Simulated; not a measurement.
# Amorphous carbon (141 atoms): cheaper and dearer calculations compared, part 2 of 2

Aim: see how far forces, energy and pressure of amorphous carbon (141 atoms) move when the settings change, and what each change costs. A setting counts as converged where the r.m.s. difference of forces stays under 1 % of the r.m.s. force.

Kohn-Sham DFT, PBE, PAW (set soft_2), plane waves.

The cell: 141 C. The quench rate of 100 K/ps is orders of magnitude faster than experiment. The network of bonds at the start is that of the classical potential that made the cell.

So far. Step 4 (Support functions medium): Forces differ from the reference by 1.1 meV/Å r.m.s., 0.083 % of their size, well within a tolerance of 1 %; the energy by -3.7 meV/atom. Step 5 (Γ point alone): Forces differ from the reference by 145 meV/Å r.m.s., 11 % of their size, far over a tolerance of 1 %; the energy by -1.0 meV/atom and the pressure by -0.12 GPa. The setting is coarser than the default on purpose.

**6. Cutoff 600 eV**

A higher cutoff tests whether the basis of the reference is converged. It goes from 420 to 600 eV.

Contents of input.yaml:

```yaml
crystal:
  lattice:
    - [9.7288, 0.0, 0.0]
    - [0.0, 9.7288, 0.0]
    - [0.0, 0.0, 9.7288]
  atoms:
    [... the 141 atom lines of step 2 ...]
kpoints:
  mp_grid: { grid: [2, 2, 2] }
hamiltonian:
  xc: pbe
scf:
  occupations: { method: fermi_dirac, width: 0.05 }
output:
  forces: true
  stress: true
  populations: true
  dos:
    method: { smearing: { sigma: 0.1 } }
    de: 0.1
    projected: { site_lists: { C: [C] } }
  eigenvalues: true
basis:
  ecutwfc: "600 eV"
```

Launch:

```bash
$ dft run input.yaml --threads 4 --pin off --max-ram 8192MiB --backend cpu --events-out ev --progress --plain --runs-dir out
```

Numbers of over 12 decimals in the logs are rounded to 6 here.

What it wrote:

```text
[...]
Crystal: 141 atoms, lattice volume = 920.827 Å³
Basis set: ecut = 600 eV, 30839 PW (Γ), exchange–correlation on 160×160×160 points (8 copies of the dense FFT grid, shifted against one another)
Bands: 423, of which v1, the nominal top of the filled ones, is band 282 counted from 1 (281 counted from 0)
Symmetry: 1 space group operations
[...]
k-points: 8
[...]
SCF iter   1: F=—  HF=-35234.890547 eV  |F-HF|=—  |Δ(HF+E_count)|=         —  Δρ=1.80e-2  dr2=5.12e0  ethr=1.77e-3  ⟨swp⟩=6.0  Hψ=13820  notcnv=0  defer=785
[...]
SCF iter   9: F=—  HF=-35234.233252 eV  |F-HF|=—  |Δ(HF+E_count)|=  3.06e-10  Δρ=2.37e-6  dr2=1.69e-7  ethr=3.35e-10  ⟨swp⟩=3.0  Hψ=4975  notcnv=0  defer=910
SCF iter  10: F=-35234.233252 eV  HF=-35234.233252 eV  |F-HF|=5.45e-9  |Δ(HF+E_count)|=   1.43e-9  Δρ=6.75e-7  dr2=1.14e-8  ethr=1.77e-11  ⟨swp⟩=14.2  Hψ=16888  notcnv=0
SCF 1 converged in 10 iterations: F = -35234.233252 eV  dr2 = 1.14e-8
[...]
SCF converged after 10 iterations
Free energy (F): -35234.233252 eV
[...]
Internal energy: -35233.968422 eV  (E = F + TS)
E sigma→0 (E₀):  -35234.100837 eV
Entropy (-TS):   -0.264830 eV (-1.878 meV/atom)
Fermi energy:    11.652993 eV
[...]
Σ components = -35234.233252   (vs F -35234.233252, Δ=0.00e0)
--- Forces (eV/Å), atoms counted from 1 ---
  atom   1  C      0.73047497    -0.14702160     1.50608219
  atom   2  C      1.61341061     0.83379332     1.40866094
  atom   3  C     -0.50366872     0.11583282    -2.14648954
  atom   4  C     -1.16735880     0.30513692     1.47009054
[...]
atom 141  C      0.31550822    -0.51220128     1.38278012
  max |Σ_I F_I| component: 2.76e-5 eV/Å
--- Stress (GPa, compression-positive) ---
        2.231485       5.135412       1.161814
        5.135412      12.594636      -9.501704
        1.161814      -9.501704      -1.189249
  P = ⅓ Tr σ = 4.5456 GPa (45.456 kbar)
--- Band table (eV; the first three rows and the last of 8) ---
[...]
--- Löwdin populations: 141 sites ---
  site symbol       q [e]
     0      C      3.9611
     1      C      3.9706
     2      C      4.0521
[...]
140      C      3.9724
  spilling = 0.006059 (of n_electrons = 564.000000)
```

Wall time 5.5 min (4 threads of Arm Neoverse V2, shared host); peak memory 6.5 GiB.

Forces differ from the reference by 0.98 meV/Å r.m.s., 0.076 % of their size, well within a tolerance of 1 %; the energy by -3.2 meV/atom. It took 5.5 min and 10 cycles; the reference's time can't be set against it, since the two runs asked for unlike analyses.

**7. Cost against change**

Differences are against the plane-wave reference (Kohn-Sham DFT, PBE, PAW (set soft_2), plane waves), whose r.m.s. force component is 1.29 eV/Å. Energies are set beside the reference only for runs with its functional, potentials and electron count. The program adds a Pulay correction for the finite basis to its stress, so pressure follows the cutoff otherwise than in a code without one. Times are for 4 threads of Arm Neoverse V2, shared host. The reference's time includes the DOS and grids, which some other runs skip.

```csv
run,"Δ force, r.m.s. (meV/Å)",share of r.m.s. force (%),Δ energy (meV/atom),Δ pressure (GPa),cycles,time,host memory (GiB)
reference,-,-,-,-,10,3.1 min,5.4
functional BLYP,96.2,7.45,-,7.68,10,3 min,5.4
support functions medium,1.08,0.0833,-3.66,-0.0155,14,3.9 min,2.3
Γ point alone,145,11.2,-1.02,-0.117,10,16 s,1.4
cutoff 600 eV,0.982,0.076,-3.23,-0.0061,10,5.5 min,6.5
```

**8. What the reference run shows**

With the settings judged, the reference run is read for its physics.

Neighbours are counted within 1.93 Å (C-C).

Length of the force by element and coordination:

```csv
element,coordination,atoms,mean length of the force (eV/Å),spread,least,most
C,all,141,2.06,0.879,0.338,4.38
C,3,90,2.33,0.865,0.400,4.38
C,4,51,1.57,0.666,0.338,3.19
```

The mean of these charges, 0.024 e, is only the charge that the projection spills.

Löwdin charges by element and coordination (they lack the spilled electrons, 0.024 e an atom on average):

```csv
element,coordination,atoms,mean charge (e),spread,least,most
C,all,141,0.0243,0.0326,-0.0833,0.139
C,3,90,0.0172,0.038,-0.0833,0.139
C,4,51,0.0366,0.0123,0.0139,0.0638
```

Density of states as counts of states in windows of 1 eV (from the Fermi level), total and the larger projections:

```csv
from (eV),to (eV),total,C p,C s
-14,-13,22.9,13.2,9.6
-13,-12,24.4,15.6,8.7
-12,-11,25.9,18.3,7.4
-11,-10,28.4,22.0,6.2
-10,-9,34.5,29.0,5.3
-9,-8,38.5,33.8,4.5
-8,-7,45.3,41.2,3.9
-7,-6,46.3,43.1,3.1
-6,-5,42.2,39.7,2.3
-5,-4,34.3,32.4,1.7
-4,-3,20.7,19.5,1.1
-3,-2,20.2,18.6,1.4
-2,-1,24.5,22.4,1.7
-1,0,26.1,23.7,1.9
0,1,29.5,26.9,2.0
1,2,24.1,21.7,1.8
2,3,21.2,18.8,1.7
3,4,16.7,13.7,2.2
4,5,13.7,9.1,3.6
```

The curve was stored every 0.10 eV, coarse against its broadening of 0.08 eV, so these counts are rough.

Between -22 and -14 eV lie 131 more states.

The levels nearest the highest filled one (over half full), pooled over k-points and spins:

```csv
level less the highest filled one (eV),occupation
-0.0155,1.22
-0.0126,1.19
-0.0101,1.17
-0.0097,1.16
-0.0043,1.11
0,1.07
0.0192,0.876
0.0274,0.797
0.0333,0.74
0.0616,0.501
0.0633,0.488
0.0672,0.46
```

Electrostatic potential energy in the ab plane at fractional z = 0.314, with atoms of C within 0.2 Å of it. With pseudopotentials it is smooth inside the atoms' cores, unlike the true potential.

Values in eV, 13 rows by 16 columns, each cell a mean:
```
 -6 -24 -12  -6  -1 -40 -32   9  13   7 -32 -30   2 -13  -7 -28
 -2   2   0 -18  -2  -8  -4  11  12  11   6   6  11  11   0 -28
 12  13  11  -4 -12   3  -1   8   9   8   3   9  12  12  10   9
 11   9  -3 -14 -24 -22 -45  -6   2 -21 -43  -1  12   9  -3   1
 10  -5 -47 -13  10   6  -2   8   9  -2 -14   5  11   9   3   6
 12   9   0   9  14  14  11   9  10   8   6  10  12  13  13  13
 11  12  13  14  13  12   4  -4  -6   7  10  10  10  12  13  11
 -1 -12   6   4   6   9   9   5   1   9  11  -6 -27   2  11   7
-14 -43  -9 -42 -23   9  13  13   9   8  11  -8 -32   1  12  11
  9   6   7 -12  -3  12  14   9 -15  -9  11   8  -2   7  11  11
  7   9   3 -39 -29  10  14   6 -36 -26  10  10   3 -11 -24   2
  8  -4  -7  -8  -2  13  14  13   6   3  11  13  10 -17 -34   2
 10   3   4  10  11   6   8  13  11   6  -7  -5   1 -22  -2   9
```
Columns run along a (9.7 Å; values clipped at the 3rd and 97th percentile), rows up along b (9.7 Å). Atoms in or near the plane, at fractional coordinates: C at (0.15, 0.64), C at (0.38, 0.72), C at (0.68, 0.97), C at (0.36, 0.94), C at (0.88, 0.14), C at (0.07, 0.35), C at (0.76, 0.37), C at (0.23, 0.17), C at (0.23, 0.33), C at (0.54, 0.20), C at (0.63, 0.71).

Valence density in the ab plane at fractional z = 0.314, with atoms of C within 0.2 Å of it. It is the smooth field of the valence electrons, not physical close to the nuclei.

Ten even steps from '_' (0.1 e/Å³) to '@' (1.9 e/Å³), each cell a mean:
```
==++****++--::--++####==..____..--##@@##++++**##**++++
%%####%%@@##****%%%%%%++::______::**##++--::--==**%%%%
**==--==**##**++++++++--..______..::--::..____..--**##
::..__..::==++--::::::....________......________..----
________..--++++----::::....__....::::..________......
________..==##%%%%####**++--::--++**==::______..::::..
..__..::==##%%##%%@@@@@@##====**@@@@##--..__..--**++::
....==##%%%%++----++****==--::==##%%##--..__..==##**--
__..==%%%%##--......::....__..::==++==::..__..::==--..
__..::++++--..________________..::--::..________....__
______..::..__________..........::::::..______________
____________________..--++++==::::::....______________
::....____________..::==##%%++--......::::..______....
====--::......::......::==++==::....::==++++--..__..::
++%%##**====++++--..____....::......::++%%%%++..__..::
==##%%%%##%%@@##--..________..::....::++%%%%==..____..
::==++++++##%%**::________..::--::....--**++::________
..::....::++##++..______..--****--....::====::..______
....__..::**%%**::______..++%%%%==..__..--====--::::..
::....::==%%@@##--______..==%%%%==..__..::==**####++--
::::--++**%%%%**--________::++**--..______::**@@@@##--
..::==++++==--::..________..::--::..______..++@@##==::
__..--==--..________________..::::::::....--**##==::__
..::--==::..__..::----..______..--++**++==++####==::..
```
Columns run along a (9.7 Å), rows up along b (9.7 Å). Atoms in or near the plane, at fractional coordinates: C at (0.15, 0.64), C at (0.38, 0.72), C at (0.68, 0.97), C at (0.36, 0.94), C at (0.88, 0.14), C at (0.07, 0.35), C at (0.76, 0.37), C at (0.23, 0.17), C at (0.23, 0.33), C at (0.54, 0.20), C at (0.63, 0.71).

Löwdin charges run from -0.08 to +0.14 e, about a mean that is the spilled charge alone. Within 0.4 eV of the Fermi level the largest share is C p (93 % of the projected weight).

**9. Structure statistics**

Bonds and neighbours are counted at the geometry of the runs.

Density 3.05 g/cm³, 6.531 Å³ an atom.

Pair distribution function in bins of 0.2 Å:

```csv
r (Å),total
1.30,0.08
1.50,3.44
1.70,0.32
1.90,0.00
2.10,0.15
2.30,0.69
2.50,2.22
2.70,1.42
2.90,1.09
3.10,1.00
3.30,0.73
3.50,0.86
3.70,1.07
3.90,1.04
4.10,0.85
4.30,0.92
4.50,1.04
4.70,0.97
```

Bonds by pair of elements; cutoffs follow the first minimum of g(r), held within bounds set by covalent radii, and pairs that aren't listed don't count as bonded:

```csv
pair A-B,cutoff (Å),bonds,mean length (Å),spread (Å),shortest (Å),B about A,A about B
C-C,1.93,237,1.51,0.066,1.36,3.36,3.36
```

How many atoms have how many bonded neighbours:

```csv
element,mean,3,4
C,3.36,90,51
```

Rings of the network by King's shortest-path rule, up to 12 atoms, one path for each pair of neighbours; H, halogens, alkali and alkaline-earth atoms are left out, and the last column divides by all other atoms, bonded or not:

```csv
ring size (atoms),rings,per network atom
5,2,0.014
6,32,0.227
7,46,0.326
8,45,0.319
9,26,0.184
10,7,0.05
```

With the cutoffs above, 64 % of C atoms have 3 bonded neighbours. Read as hybridisation, 36 % of the carbon is sp3 and 64 % sp2. Rings of 7 atoms are the most common (29 % of those counted); sizes run from 5 to 10.

A closer look about C106, which bears the longest force: 13 atoms, nearest first, numbered in the order of the input, with positions taken from that point.

```csv
atom,x,y,z,distance (Å),bonds,Löwdin charge (e),Fx,Fy,Fz (eV/Å)
C106,0.00,0.00,0.00,0.00,3,0.05,0.17,0.48,4.35
C87,0.75,0.46,-1.03,1.36,3,0.01,1.47,2.93,-0.92
C123,0.42,0.51,1.26,1.42,3,0.02,-2.01,-0.99,-1.70
C122,-1.11,-0.87,-0.33,1.45,4,0.05,1.12,-1.05,-1.49
C81,-0.67,-2.22,-0.05,2.32,3,-0.08,-1.31,0.18,-0.06
C140,-2.30,-0.26,0.33,2.33,4,0.05,-0.73,-0.01,-0.94
C131,0.71,1.85,-1.25,2.35,3,0.02,0.32,-1.56,2.80
C39,-2.04,1.19,0.30,2.38,3,0.04,-0.76,1.67,0.18
C58,1.92,-0.28,-1.38,2.38,3,0.04,1.94,0.27,-1.47
C18,-1.37,-0.69,-1.84,2.40,4,0.05,-0.72,1.13,-2.26
C17,1.56,1.34,1.31,2.44,3,0.01,0.97,-0.43,-0.30
C38,-0.28,0.38,2.45,2.50,3,0.02,2.22,0.69,0.23
C135,0.72,-2.41,0.14,2.52,3,0.14,-0.49,0.66,-1.97
```

The column of bonds counts only the pairs C-C within 1.93 Å; other neighbours, such as metal atoms beside each other in a compound, aren't counted, and periodic images can show an atom twice.

**10. Summary of results**

* free energy per atom: -249.8849 eV/atom
* pressure: 4.552 GPa
* r.m.s. force component: 1.292 eV/Å
* wall time of the 5 DFT runs: 16 min

Tightening the reference moves its forces by 0.076 % with a cutoff of 600 eV, within the tolerance. No finished run tests a denser k-mesh on its own, so convergence there is open, and in a cell without a clear gap sampling can be the largest error. Of the other numerical variants, support functions medium (0.083 %) stays within 1 % of the reference; Γ point alone (11 %) lies over 1 %. The change to functional BLYP moves the forces by 96 meV/Å r.m.s. (7.4 %). At 141 atoms the run with support functions medium takes roughly 1.2 times the time of plane waves (whose run also made extra analyses, so the like-for-like ratio is larger), in 14 SCF cycles against 10. Differences between support functions and plane waves include what basis error the plane-wave run still has.

50 levels are partly filled, by over 2 % (on the run's k-points): no clear gap opens at this level. Levels of broken or missing bonds inside a gap of the host would look the same. With the cutoffs above, 64 % of C atoms have 3 bonded neighbours. Read as hybridisation, 36 % of the carbon is sp3 and 64 % sp2.

Caveats: The geometry was minimised with a classical potential after classical dynamics and isn't relaxed at this level: its force components are 1.3 eV/Å r.m.s. The stress is far from hydrostatic: its diagonal is 2.2, 12.6, -1.2 GPa, compression counted positive. The pressure of 4.6 GPa belongs to a cell and atoms that aren't relaxed at this level.

[Logs are printed without paths, hosts, clocks, repeated set-up lines and the standing remarks that a program may print on its own settings, such as how far it seeks lower states.]

[Hosts, paths, dates, database ids (printed as entryN), source tags and the programs' standing remarks are cut or masked in the printed files.]
